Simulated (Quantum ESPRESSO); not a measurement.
# λ and ρ(T) of Zr (P6_3/mmc) from pw.x, ph.x and EPW, part 2 of 4

How strongly do phonons scatter the electrons of Zr (P6_3/mmc), and how dense must the meshes be?

Quantum ESPRESSO 7.5; DFT LDA, scalar-relativistic, plane waves, PseudoDojo 0.4.1 norm-conserving pseudopotentials.

So far. Step 2 (Relaxation): The volume ends at 21.79 Å³ an atom, -6.4 % from the start. Step 3 (Ground state): The Fermi level lies at 14.94 eV and the pressure is -0.001 GPa.

### 4. Phonons on the coarse mesh

ph.x gives the dynamical matrices and the changes of the potential on a coarse q mesh, which EPW interpolates.

File ph.in:

```
phonons
&inputph
   prefix = 'x'
   outdir = './tmp'
   tr2_ph = 1.0d-14
   fildyn = 'x.dyn'
   fildvscf = 'dvscf'
   ldisp = .true.
   nq1 = 3
   nq2 = 3
   nq3 = 2
   alpha_mix(1) = 0.5
   amass(1) = 91.224
/
```

Launch:

```sh
$ OMP_NUM_THREADS=1 mpirun -n 8 ph.x -nk 8 -in ph.in > ph.out
```

The log of the run:

```text
[banner, memory and clock lines left out]
Program PHONON v.7.5

     ./tmp/x.save/

     IMPORTANT: XC functional enforced from input :
     Exchange-correlation= PW
                           (   1   4   0   0   0   0   0)
     Any further DFT definition will be discarded
     Please, verify this is what you really want

     G-vector sticks info

     Reading collected, re-writing distributed wavefunctions in ./tmp/

     Dynamical matrices for ( 3, 3, 2)  uniform grid of q-points
     (   6 q-points):
       N         xq(1)         xq(2)         xq(3)
       1   0.000000000   0.000000000   0.000000000
       2   0.000000000   0.000000000  -0.309908155
       3   0.000000000   0.384900184   0.000000000
       4   0.000000000   0.384900184  -0.309908155
       5   0.333333333   0.577350276   0.000000000
       6   0.333333333   0.577350276  -0.309908155

     Number and degeneracy of irreps per q-point
       N         xq(1)         xq(2)         xq(3)   N irreps
       1   0.000000000   0.000000000   0.000000000       4
        1   2   1   2
       2   0.000000000   0.000000000  -0.309908155       2
        2   4
       3   0.000000000   0.384900184   0.000000000       6
     No degeneracy
       4   0.000000000   0.384900184  -0.309908155       6
     No degeneracy
       5   0.333333333   0.577350276   0.000000000       4
        1   2   2   1
       6   0.333333333   0.577350276  -0.309908155       3
        2   2   2

     Saving dvscf to file. Distribute only q points, not irreducible representations.

     Calculation of q =    0.0000000   0.0000000   0.0000000

Possibly too few bands at point    4   0.00000   0.00000  -0.30991

     phonons

     bravais-lattice index     =            0
     lattice parameter (alat)  =       5.9489  a.u.
     unit-cell volume          =     294.1517 (a.u.)^3
     number of atoms/cell      =            2
     number of atomic types    =            1
     kinetic-energy cut-off    =      70.0000  Ry
     charge density cut-off    =     280.0000  Ry
     convergence threshold     =      1.0E-14
     beta                      =       0.5000
     number of iterations used =            4
     Exchange-correlation= PW
                           (   1   4   0   0   0   0   0)

     celldm(1)=    5.94887  celldm(2)=    0.00000  celldm(3)=    0.00000
     celldm(4)=    0.00000  celldm(5)=    0.00000  celldm(6)=    0.00000

     crystal axes: (cart. coord. in units of alat)
               a(1) = (  1.0000  0.0000  0.0000 )
               a(2) = ( -0.5000  0.8660  0.0000 )
               a(3) = (  0.0000  0.0000  1.6134 )

     reciprocal axes: (cart. coord. in units 2 pi/alat)
               b(1) = (  1.0000  0.5774 -0.0000 )
               b(2) = (  0.0000  1.1547  0.0000 )
               b(3) = (  0.0000 -0.0000  0.6198 )

     Atoms inside the unit cell:

     Cartesian axes

     site n.  atom      mass           positions (alat units)
        1  Zr     91.2240   tau(    1) = (   -0.00000    0.57735    0.40335  )
        2  Zr     91.2240   tau(    2) = (    0.50000    0.28868    1.21004  )

     Computing dynamical matrix for
                    q = (   0.0000000   0.0000000   0.0000000 )

     25 Sym.Ops. (with q -> -q+G )

     G cutoff =  250.9964  (  23223 G-vectors)     FFT grid: ( 32, 32, 54)

     number of k points=    48  Marzari-Vanderbilt smearing, width (Ry)=  0.0200

     PseudoPot. # 1 for Zr read from file:
     ./pseudo/Zr.upf
     Pseudo is Norm-conserving + core correction, Zval = 12.0
     Using radial grid of 1584 points,  6 beta functions with:
                l(1) =   0
                l(2) =   0
                l(3) =   1
                l(4) =   1
                l(5) =   2
                l(6) =   2

     Mode symmetry, D_6h(6/mmm) point group:

     Atomic displacements:
     There are    4 irreducible representations

     Representation     1      1 modes -  To be done

     Representation     2      2 modes -  To be done

     Representation     3      1 modes -  To be done

     Representation     4      2 modes -  To be done

     Alpha used in Ewald sum =   2.7000

     Representation #   1 mode #   1

     Self-consistent Calculation

     Pert. #  1: Fermi energy shift (Ry) =     5.7824E-19    -4.8979E-40

      thresh= 1.000E-02 alpha_mix =  0.500 |ddv_scf|^2 =  3.853E-04

     Pert. #  1: Fermi energy shift (Ry) =     1.1565E-18    -4.8979E-40

      thresh= 1.963E-03 alpha_mix =  0.500 |ddv_scf|^2 =  4.150E-04

     Pert. #  1: Fermi energy shift (Ry) =     3.6140E-20     4.8979E-40

      thresh= 2.037E-03 alpha_mix =  0.500 |ddv_scf|^2 =  3.146E-08

     Pert. #  1: Fermi energy shift (Ry) =     1.8070E-20     1.9132E-42

      thresh= 1.774E-05 alpha_mix =  0.500 |ddv_scf|^2 =  2.190E-09

     Pert. #  1: Fermi energy shift (Ry) =    -9.0350E-21    -2.3915E-43

      thresh= 4.679E-06 alpha_mix =  0.500 |ddv_scf|^2 =  5.669E-11

     Pert. #  1: Fermi energy shift (Ry) =    -9.0350E-21     2.3915E-43

      thresh= 7.529E-07 alpha_mix =  0.500 |ddv_scf|^2 =  5.465E-13

     Pert. #  1: Fermi energy shift (Ry) =    -9.0350E-21     1.4947E-44

      thresh= 7.392E-08 alpha_mix =  0.500 |ddv_scf|^2 =  1.515E-15

     End of self-consistent calculation

     Convergence has been achieved

     Representation #   2 modes #   2   3

     Self-consistent Calculation

     Pert. #  1: Fermi energy shift (Ry) =     1.0119E-18    -4.0408E-39
     Pert. #  2: Fermi energy shift (Ry) =    -3.6140E-19    -1.7143E-39

      thresh= 1.000E-02 alpha_mix =  0.500 |ddv_scf|^2 =  1.765E-06

     Pert. #  1: Fermi energy shift (Ry) =     6.8666E-19     5.0510E-40
     Pert. #  2: Fermi energy shift (Ry) =    -5.4210E-19     2.1428E-40

      thresh= 1.328E-04 alpha_mix =  0.500 |ddv_scf|^2 =  2.975E-08

     Pert. #  1: Fermi energy shift (Ry) =     5.4210E-19     3.8265E-42
     Pert. #  2: Fermi energy shift (Ry) =     2.7105E-19     1.1479E-41

      thresh= 1.725E-05 alpha_mix =  0.500 |ddv_scf|^2 =  1.897E-09

     Pert. #  1: Fermi energy shift (Ry) =     5.4210E-19    -4.7831E-42
     Pert. #  2: Fermi energy shift (Ry) =     1.8070E-20    -6.2180E-42

      thresh= 4.356E-06 alpha_mix =  0.500 |ddv_scf|^2 =  1.115E-11

     Pert. #  1: Fermi energy shift (Ry) =     3.9754E-19    -7.1746E-43
[...]
thresh= 3.338E-07 alpha_mix =  0.500 |ddv_scf|^2 =  4.614E-14

[...]
thresh= 2.148E-08 alpha_mix =  0.500 |ddv_scf|^2 =  5.291E-15

     End of self-consistent calculation

     Convergence has been achieved

     Representation #   3 mode #   4

     Self-consistent Calculation

[...]
thresh= 1.000E-02 alpha_mix =  0.500 |ddv_scf|^2 =  5.367E-06

[...]
Representation #   3 modes #   4   5

     Self-consistent Calculation

[...]
End of self-consistent calculation

     Convergence has been achieved

     Representation #   4 mode #   6

     Self-consistent Calculation

[...]
End of self-consistent calculation

     Convergence has been achieved

     Number of q in the star =    2
     List of q in the star:
          1   0.333333333   0.577350276   0.000000000
          2  -0.333333333  -0.577350276   0.000000000

     Diagonalizing the dynamical matrix

     q = (    0.333333333   0.577350276   0.000000000 )

 **************************************************************************
     freq (    1) =       3.759024 [THz] =     125.387534 [cm-1]
     freq (    2) =       3.759024 [THz] =     125.387536 [cm-1]
     freq (    3) =       4.384518 [THz] =     146.251789 [cm-1]
     freq (    4) =       4.492544 [THz] =     149.855153 [cm-1]
     freq (    5) =       4.492545 [THz] =     149.855159 [cm-1]
     freq (    6) =       6.352703 [THz] =     211.903368 [cm-1]
 **************************************************************************

     Calculation of q =    0.3333333   0.5773503  -0.3099082

     G-vector sticks info

     Title:
     phonons

     bravais-lattice index     =            0
     lattice parameter (alat)  =       5.9489  a.u.
     unit-cell volume          =     294.1517 (a.u.)^3
     number of atoms/cell      =            2
     number of atomic types    =            1
     number of electrons       =        24.00
     number of Kohn-Sham states=           16
     kinetic-energy cutoff     =      70.0000  Ry
     charge density cutoff     =     280.0000  Ry
     Exchange-correlation= PW
                           (   1   4   0   0   0   0   0)

     celldm(1)=   5.948871  celldm(2)=   0.000000  celldm(3)=   0.000000
     celldm(4)=   0.000000  celldm(5)=   0.000000  celldm(6)=   0.000000

     crystal axes: (cart. coord. in units of alat)
               a(1) = (   1.000000   0.000000   0.000000 )
               a(2) = (  -0.500000   0.866025   0.000000 )
               a(3) = (   0.000000   0.000000   1.613381 )

     reciprocal axes: (cart. coord. in units 2 pi/alat)
               b(1) = (  1.000000  0.577350 -0.000000 )
               b(2) = (  0.000000  1.154701  0.000000 )
               b(3) = (  0.000000 -0.000000  0.619816 )

     PseudoPot. # 1 for Zr read from file:
     ./pseudo/Zr.upf
     Pseudo is Norm-conserving + core correction, Zval = 12.0
     Using radial grid of 1584 points,  6 beta functions with:
                l(1) =   0
                l(2) =   0
                l(3) =   1
                l(4) =   1
                l(5) =   2
                l(6) =   2

     atomic species   valence    mass     pseudopotential
     Zr               12.00    91.22400     Zr( 1.00)

     24 Sym. Ops., with inversion, found

   Cartesian axes

     site n.     atom                  positions (alat units)
         1        Zr     tau(   1) = (  -0.0000000   0.5773503   0.4033453  )
         2        Zr     tau(   2) = (   0.5000000   0.2886751   1.2100359  )

     number of k points=   152  Marzari-Vanderbilt smearing, width (Ry)=  0.0200

     Number of k-points >= 100: set verbosity='high' to print them.

     Dense  grid:    23223 G-vectors     FFT dimensions: (  32,  32,  54)

     The potential is recalculated from file :
     ./tmp/_ph0/x.q_6/x.save/charge-density

     Starting wfcs are   20 atomic wfcs

     Band Structure Calculation
     Davidson diagonalization with overlap

     ethr =  4.17E-11,  avg # of iterations = 16.8

     End of band structure calculation

     Number of k-points >= 100: set verbosity='high' to print the bands.

     the Fermi energy is    14.9383 ev

     Writing config to output data dir ./tmp/_ph0/x.q_6/x.save/ :
     XML data file

Possibly too few bands at point    7   0.00000   0.00000  -0.30991

     phonons

     bravais-lattice index     =            0
     lattice parameter (alat)  =       5.9489  a.u.
     unit-cell volume          =     294.1517 (a.u.)^3
     number of atoms/cell      =            2
     number of atomic types    =            1
     kinetic-energy cut-off    =      70.0000  Ry
     charge density cut-off    =     280.0000  Ry
     convergence threshold     =      1.0E-14
     beta                      =       0.5000
     number of iterations used =            4
     Exchange-correlation= PW
                           (   1   4   0   0   0   0   0)

     celldm(1)=    5.94887  celldm(2)=    0.00000  celldm(3)=    0.00000
     celldm(4)=    0.00000  celldm(5)=    0.00000  celldm(6)=    0.00000

     crystal axes: (cart. coord. in units of alat)
               a(1) = (  1.0000  0.0000  0.0000 )
               a(2) = ( -0.5000  0.8660  0.0000 )
               a(3) = (  0.0000  0.0000  1.6134 )

     reciprocal axes: (cart. coord. in units 2 pi/alat)
               b(1) = (  1.0000  0.5774 -0.0000 )
               b(2) = (  0.0000  1.1547  0.0000 )
               b(3) = (  0.0000 -0.0000  0.6198 )

     Atoms inside the unit cell:

     Cartesian axes

     site n.  atom      mass           positions (alat units)
        1  Zr     91.2240   tau(    1) = (   -0.00000    0.57735    0.40335  )
        2  Zr     91.2240   tau(    2) = (    0.50000    0.28868    1.21004  )

     Computing dynamical matrix for
                    q = (   0.3333333   0.5773503  -0.3099082 )

     12 Sym.Ops. (no q -> -q+G )

     G cutoff =  250.9964  (  23223 G-vectors)     FFT grid: ( 32, 32, 54)

     number of k points=   152  Marzari-Vanderbilt smearing, width (Ry)=  0.0200

     PseudoPot. # 1 for Zr read from file:
     ./pseudo/Zr.upf
     Pseudo is Norm-conserving + core correction, Zval = 12.0
     Using radial grid of 1584 points,  6 beta functions with:
                l(1) =   0
                l(2) =   0
                l(3) =   1
                l(4) =   1
                l(5) =   2
                l(6) =   2

     Atomic displacements:
     There are    3 irreducible representations

     Representation     1      2 modes -  To be done

     Representation     2      2 modes -  To be done

     Representation     3      2 modes -  To be done

     Alpha used in Ewald sum =   2.7000

     Representation #   1 modes #   1   2

     Self-consistent Calculation

[...]
End of self-consistent calculation

     Convergence has been achieved

     Representation #   2 modes #   3   4

     Self-consistent Calculation

[...]
End of self-consistent calculation

     Convergence has been achieved

     Representation #   3 modes #   5   6

     Self-consistent Calculation

      thresh= 1.000E-02 alpha_mix =  0.500 |ddv_scf|^2 =  2.413E-05

      thresh= 4.913E-04 alpha_mix =  0.500 |ddv_scf|^2 =  1.116E-05

      thresh= 3.340E-04 alpha_mix =  0.500 |ddv_scf|^2 =  8.289E-09

      thresh= 9.105E-06 alpha_mix =  0.500 |ddv_scf|^2 =  6.064E-10

      thresh= 2.463E-06 alpha_mix =  0.500 |ddv_scf|^2 =  7.568E-12

      thresh= 2.751E-07 alpha_mix =  0.500 |ddv_scf|^2 =  2.544E-13

      thresh= 5.044E-08 alpha_mix =  0.500 |ddv_scf|^2 =  1.958E-14

      thresh= 1.399E-08 alpha_mix =  0.500 |ddv_scf|^2 =  2.559E-16

     End of self-consistent calculation

     Convergence has been achieved

     Number of q in the star =    2
     List of q in the star:
          1   0.333333333   0.577350276  -0.309908155
          2  -0.333333333  -0.577350276   0.309908155

     Diagonalizing the dynamical matrix

     q = (    0.333333333   0.577350276  -0.309908155 )

 **************************************************************************
     freq (    1) =       2.101594 [THz] =      70.101619 [cm-1]
     freq (    2) =       2.101594 [THz] =      70.101619 [cm-1]
     freq (    3) =       5.261871 [THz] =     175.517124 [cm-1]
     freq (    4) =       5.261871 [THz] =     175.517124 [cm-1]
     freq (    5) =       5.559918 [THz] =     185.458900 [cm-1]
     freq (    6) =       5.559918 [THz] =     185.458900 [cm-1]
 **************************************************************************
```

Elapsed: 11 min, on 8 MPI ranks of Arm Neoverse V2, shared host.

This step gave:

```
lowest frequency off the zone centre                                            : 39.88 cm⁻¹
largest magnitude of the acoustic modes at the zone centre, before the sum rule : 8.246 cm⁻¹
```

Frequencies at the irreducible wavevectors:

```csv
q1,q2,q3,star,mode 1 (cm⁻¹),mode 2 (cm⁻¹),mode 3 (cm⁻¹),mode 4 (cm⁻¹),mode 5 (cm⁻¹),mode 6 (cm⁻¹)
0,0,0,1,-8.2,-8.2,-6.9,54.9,54.9,178.7
0,0,-0.5,1,39.9,39.9,39.9,39.9,138.2,138.2
0,0.3333,0,6,59.6,69.4,139.7,151.4,169.2,169.4
0,0.3333,-0.5,6,104.2,104.2,113.2,113.2,178.4,178.4
0.3333,0.3333,0,2,125.4,125.4,146.3,149.9,149.9,211.9
0.3333,0.3333,-0.5,2,70.1,70.1,175.5,175.5,185.5,185.5
```

The lowest mode off the zone centre lies at 39.9 cm⁻¹ and the highest of all solved modes at 212 cm⁻¹, so the solved wavevectors are stable. The acoustic modes at the centre lie within 8.2 cm⁻¹ of zero before the sum rule is imposed.

### 5. Bands for the check

Bands on a path serve later as the test of the Wannier interpolation; inside the frozen window, points that lie on the coarse mesh match by construction, and those between them test it.

File bands.in:

```
&control
   calculation = 'bands'
   prefix = 'x'
   outdir = './tmp'
   pseudo_dir = './pseudo'
   verbosity = 'high'
/
&system
   ibrav = 0
   nat = 2
   ntyp = 1
   ecutwfc = 70.0
   occupations = 'smearing'
   smearing = 'mv'
   degauss = 0.02
   nbnd = 54
/
&electrons
   conv_thr = 1.0d-10
/
ATOMIC_SPECIES
 Zr     91.2240  Zr.upf
CELL_PARAMETERS angstrom
     3.148007000    0.000000000    0.000000000
    -1.574003500    2.726254000    0.000000000
     0.000000000    0.000000000    5.078935400
ATOMIC_POSITIONS crystal
 Zr     0.333333300   0.666666700   0.250000000
 Zr     0.666666700   0.333333300   0.750000000
K_POINTS crystal
42
 0.00000000 0.00000000 0.00000000 0.02380952
 0.05000000 -0.00000000 0.00000000 0.02380952
 0.10000000 -0.00000000 0.00000000 0.02380952
 0.15000000 -0.00000000 0.00000000 0.02380952
[the list of k-points goes on]
```

Launch:

```sh
$ OMP_NUM_THREADS=1 mpirun -n 8 pw.x -nk 8 -in bands.in > bands.out
```

The log of the run:

```text
[banner, memory and clock lines left out]
[...]
number of Kohn-Sham states=           54
```

It took 8.9 s on 8 MPI ranks.

### 6. States on the coarse mesh

Wannier functions need the states on a full uniform k mesh, and the couplings need it to be a multiple of the q mesh.

File nscf.in:

```
&control
   calculation = 'nscf'
   prefix = 'x'
   outdir = './tmp'
   pseudo_dir = './pseudo'
   verbosity = 'high'
/
&system
   ibrav = 0
   nat = 2
   ntyp = 1
   ecutwfc = 70.0
   occupations = 'smearing'
   smearing = 'mv'
   degauss = 0.02
   nbnd = 54
/
&electrons
   conv_thr = 1.0d-11
/
ATOMIC_SPECIES
 Zr     91.2240  Zr.upf
CELL_PARAMETERS angstrom
     3.148007000    0.000000000    0.000000000
    -1.574003500    2.726254000    0.000000000
     0.000000000    0.000000000    5.078935400
ATOMIC_POSITIONS crystal
 Zr     0.333333300   0.666666700   0.250000000
 Zr     0.666666700   0.333333300   0.750000000
K_POINTS crystal
486
 0.00000000 0.00000000 0.00000000 0.00205761
 0.00000000 0.00000000 0.16666667 0.00205761
 0.00000000 0.00000000 0.33333333 0.00205761
 0.00000000 0.00000000 0.50000000 0.00205761
[the list of k-points goes on]
```

Launch:

```sh
$ OMP_NUM_THREADS=1 mpirun -n 8 pw.x -nk 8 -in nscf.in > nscf.out
```

The log of the run:

```text
[banner, memory and clock lines left out]
[...]
number of Kohn-Sham states=           54
     the Fermi energy is    14.9383 ev
```

The job ended after 1.7 min (8 MPI ranks).

[end of part 2 of 4]

[The logs of pw.x and epw.x are selected lines.]

[Logs are printed without paths, hosts, clocks, repeated set-up lines and the standing remarks that a program may print on its own settings, such as how far it seeks lower states.]

[Hosts, paths, dates, database ids (printed as entryN), source tags and the programs' standing remarks are cut or masked in the printed files.]
